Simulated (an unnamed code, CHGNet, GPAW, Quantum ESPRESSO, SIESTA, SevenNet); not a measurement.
**A faulty GPAW run on V/W superlattice along [001] (64 atoms)**

Program: GPAW 26.7.0, a calculation on a cell of 32 V and 32 W, 14.9 Å³ an atom.

run.py reads:

```python
import numpy as np
from ase.io import read
from gpaw import GPAW, FermiDirac

atoms = read("structure.xyz")
atoms.calc = GPAW(
    mode="lcao",
    basis="dzp",
    h=0.45,
    xc="PBE",
    kpts={"size": (1, 1, 1), "gamma": True},
    occupations=FermiDirac(0.05),
    maxiter=60,
    symmetry={"point_group": False},
    txt="gpaw.txt",
)
energy = atoms.get_potential_energy(force_consistent=True)
forces = atoms.get_forces()
print(f"energy {energy:.6f} eV")
print("forces (eV/A)")
for i, (a, f) in enumerate(zip(atoms, forces)):
    print(f"{i:4d} {a.symbol:2s} {f[0]:10.5f} {f[1]:10.5f} {f[2]:10.5f}")
print(f"Fermi level {atoms.calc.get_fermi_level():.4f} eV")
for k in range(len(atoms.calc.get_ibz_k_points())):
    for s in range(atoms.calc.get_number_of_spins()):
        e = atoms.calc.get_eigenvalues(kpt=k, spin=s)
        n = np.searchsorted(e, atoms.calc.get_fermi_level())
        print(f"k {k} spin {s} levels about the Fermi level:", np.round(e[max(n - 6, 0):n], 4).tolist(), "|", np.round(e[n:n + 6], 4).tolist())
```

structure.xyz reads:

```xyz
64
Lattice="6.19500 0.00000 0.00000 0.00000 6.19500 0.00000 0.00000 0.00000 24.78867" Properties=species:S:1:pos:R:3:initial_magmoms:R:1 pbc="T T T"
V 0.01549 0.00539 0.03867 1.0
V 3.11014 0.00291 24.73215 1.0
V 6.17505 3.10475 0.00570 1.0
V 6.15225 6.14817 3.01281 1.0
V 1.52719 1.59490 1.45782 1.0
V 3.05686 3.13814 24.78470 1.0
V 3.09056 6.18044 3.04653 1.0
V 4.62271 1.59534 1.53343 1.0
V 6.15888 3.08932 3.02298 1.0
V 1.57731 4.64538 1.48608 1.0
V 6.16155 6.16093 5.99142 1.0
V 1.50712 1.47968 4.53335 1.0
V 3.05513 3.08629 2.99249 1.0
V 4.64997 4.60072 1.48583 1.0
V 3.06101 6.15362 5.94854 1.0
V 4.58926 1.52143 4.42230 1.0
V 6.16842 3.05395 5.94507 1.0
V 1.57793 4.67382 4.45626 1.0
V 0.00966 0.05799 8.91896 1.0
V 1.60296 1.52570 7.48593 1.0
V 3.04230 3.08802 5.99117 1.0
V 4.65839 4.64105 4.48377 1.0
V 3.12383 0.03810 8.86592 1.0
V 4.65963 1.52955 7.42916 1.0
V 6.14439 3.06721 8.92169 1.0
V 1.58443 4.63151 7.50551 1.0
W 0.04169 0.02912 11.92806 0.0
V 1.53413 1.50210 10.40009 1.0
V 3.10617 3.12315 8.89170 1.0
V 4.71576 4.66868 7.48196 1.0
W 3.07681 6.17388 11.95483 0.0
V 4.60679 1.53035 10.44272 1.0
W 0.02131 3.06510 11.88096 0.0
V 1.52967 4.68144 10.45908 1.0
W 6.11948 0.04937 15.20487 0.0
W 1.60475 1.44021 13.54032 0.0
W 3.09985 3.15604 11.89187 0.0
V 4.62630 4.65183 10.44694 1.0
W 3.06652 0.00836 15.18727 0.0
W 4.67407 1.56504 13.52594 0.0
W 6.16210 3.11999 15.07325 0.0
W 1.56486 4.62612 13.52966 0.0
W 0.06344 6.19227 18.34386 0.0
W 1.56238 1.54472 16.74549 0.0
W 3.04862 3.13244 15.14265 0.0
W 4.64043 4.70857 13.42629 0.0
W 3.11633 0.04584 18.36295 0.0
W 4.58542 1.58450 16.78714 0.0
W 6.12723 3.06405 18.34510 0.0
W 1.46152 4.64408 16.62204 0.0
W 6.18304 6.17871 21.60580 0.0
W 1.65679 1.54547 19.90704 0.0
W 3.12581 3.16781 18.38253 0.0
W 4.63008 4.69048 16.78119 0.0
W 3.10159 6.16080 21.57581 0.0
W 4.66440 1.49640 19.97223 0.0
W 6.17499 3.11472 21.60605 0.0
W 1.51245 4.62190 19.91472 0.0
W 1.53673 1.58158 23.16576 0.0
W 3.09186 3.08115 21.58796 0.0
W 4.63931 4.62475 19.98810 0.0
W 4.62042 1.51734 23.13527 0.0
W 1.46338 4.63628 23.17716 0.0
W 4.69550 4.62661 23.18583 0.0
```

Started as:

```console
OMP_NUM_THREADS=1 python run.py > output.txt
```

Log:

```text
gpaw.KohnShamConvergenceError
```

gpaw.txt:

```text
Input parameters:
  mode=LCAO(),
  basis={'default': 'dzp'},
  h=0.45,
  kpts=MonkhorstPack(size=(1, 1, 1), gamma=True),
  maxiter=60,
  occupations=Occupations(name='fermi-dirac', width=0.05, fixmagmom=False),
  symmetry=Symmetry(point_group=False),
  xc=XC(name='PBE')
Unit cell  # Å
| periodic |        x |        y |         z |   lengths |    angles |
|----------|----------|----------|-----------|-----------|-----------|
|      yes | 6.195000 | 0.000000 |  0.000000 |  6.195000 | 90.000000 |
|      yes | 0.000000 | 6.195000 |  0.000000 |  6.195000 | 90.000000 |
|      yes | 0.000000 | 0.000000 | 24.788670 | 24.788670 | 90.000000 |
Number of symmetries: 1
Symmetry operations  # r_c * U_cc + t_c -> r_c
|   | kind |            matrix            |
|---|------|------------------------------|
| 0 |  E   |  1, 0, 0,  0, 1, 0,  0, 0, 1 |
BZ-sampling:
  Number of BZ points: 1
  Number of IBZ points: 1
  Monkhorst-Pack size: [1, 1, 1]
  Monkhorst-Pack shift: [0, 0, 0]
K-points  # in reciprocal-cell coordinates
|   |                                coordinates |     weight |
[... lines left out ...]
        l=1, rc=9.5312 Bohr: p-type Gaussian polarization
      Number of RI-basis functions 0
  W:
    name:    Tungsten
    Z:       74.0
    valence: 14
    core:    60
    LCAO basis set for W:
      Name: dzp
      Number of radial functions: 11
      Number of spherical harmonics: 29
        l=0, rc=3.3438 Bohr: 5s-sz confined orbital
        l=0, rc=8.9844 Bohr: 6s-sz confined orbital
        l=1, rc=4.0156 Bohr: 5p-sz confined orbital
        l=1, rc=12.9219 Bohr: 6p-sz confined orbital
        l=2, rc=7.1562 Bohr: 5d-sz confined orbital
        l=0, rc=2.1562 Bohr: 5s-dz split-valence wave
        l=0, rc=5.3906 Bohr: 6s-dz split-valence wave
        l=1, rc=2.5625 Bohr: 5p-dz split-valence wave
        l=1, rc=7.9844 Bohr: 6p-dz split-valence wave
        l=2, rc=4.1719 Bohr: 5d-dz split-valence wave
        l=1, rc=8.9844 Bohr: p-type Gaussian polarization
      Number of RI-basis functions 0
Reference energy: -14866949.350949  # eV
eigensolver:
density mixing:
  MSR1-Mixer
occupation numbers:
  Fermi-Dirac:
    width: 0.0500  # eV
FastPoissonSolver using
    Stencil: 6*3+1=19 point O(h^6) finite-difference Laplacian
xc functional:
  name: PBE with 2 nearest neighbor stencil
interpolation: tri-quintic # 5. degree polynomial
Initialization done in: 19.796 s
convergence criteria:
- Maximum [total energy] change in last 3 cyles: 0.0005 eV / valence electron
- Maximum integral of absolute [dens]ity change: 0.0001 electrons / valence electron
- Maximum integral of absolute [eigenst]ate change: 4e-08 eV^2 / valence electron
maximum number of iterations: 60
SCF iterations
|iter     |      energy | eigst |  dens |  magmom |
|---------|-------------|-------|-------|---------|
|iter:   1|-2175.428734 |      c|       | +31.7074|
|iter:   2|-22533.151298 |      c| -0.37 | +30.8826|
|iter:   3|-3511.620509 |      c| -0.04 | +30.9227|
|iter:   4| -710.290465 |      c| -0.40 | +30.5688|
|iter:   5| -775.575441 |      c| -0.77 | +30.6646|
|iter:   6| -592.193572 |      c| -0.72 | +30.6625|
[...]
|iter:  13|-2477.261054 |      c| -0.66 | +24.7231|
[...]
|iter:  21|-5602.729803 |      c| -0.84 | +10.4534|
|iter:  22|-2600.211462 |      c| -0.35 | +12.9282|
[...]
|iter:  36| -560.335688c|      c| -2.09 |  +7.2551|
|iter:  37| -560.198599c|      c| -2.08 |  +7.6369|
|iter:  38| -560.390143c|      c| -2.48 |  +7.7947|
[...]
|iter:  55| -560.308932c|      c| -2.27 |  +8.9997|
|iter:  56| -560.288762c|      c| -2.44 |  +8.9552|
[...]
|iter:  59| -571.283813 |      c| -2.47 |  +8.8140|
|iter:  60| -560.296401 |      c| -1.32 |  +8.9679|
timing:  # [seconds]
```

The job ended after 17 min (1 thread of Arm Neoverse V2, shared host; peak memory 0.65 GiB).

Banners, paths, timers and routine set-up lines are dropped from the logs unmarked, and long logs keep their key lines alone; longer cuts are marked.

Q: Name the fault.

A grid far too coarse: grid spacing 0.45 Å. The sound run has grid spacing 0.2 Å.

The run ended unconverged.

[Also dropped from logs without a mark: logging warnings of Python, and SIESTA's first energy breakdown and zero terms.]

[Logs are printed without paths, hosts, clocks, repeated set-up lines and the standing remarks that a program may print on its own settings, such as how far it seeks lower states.]

[Hosts, paths, dates, database ids (printed as entryN), source tags and the programs' standing remarks are cut or masked in the printed files.]

[This study's Quantum ESPRESSO runs used version 7.5.]
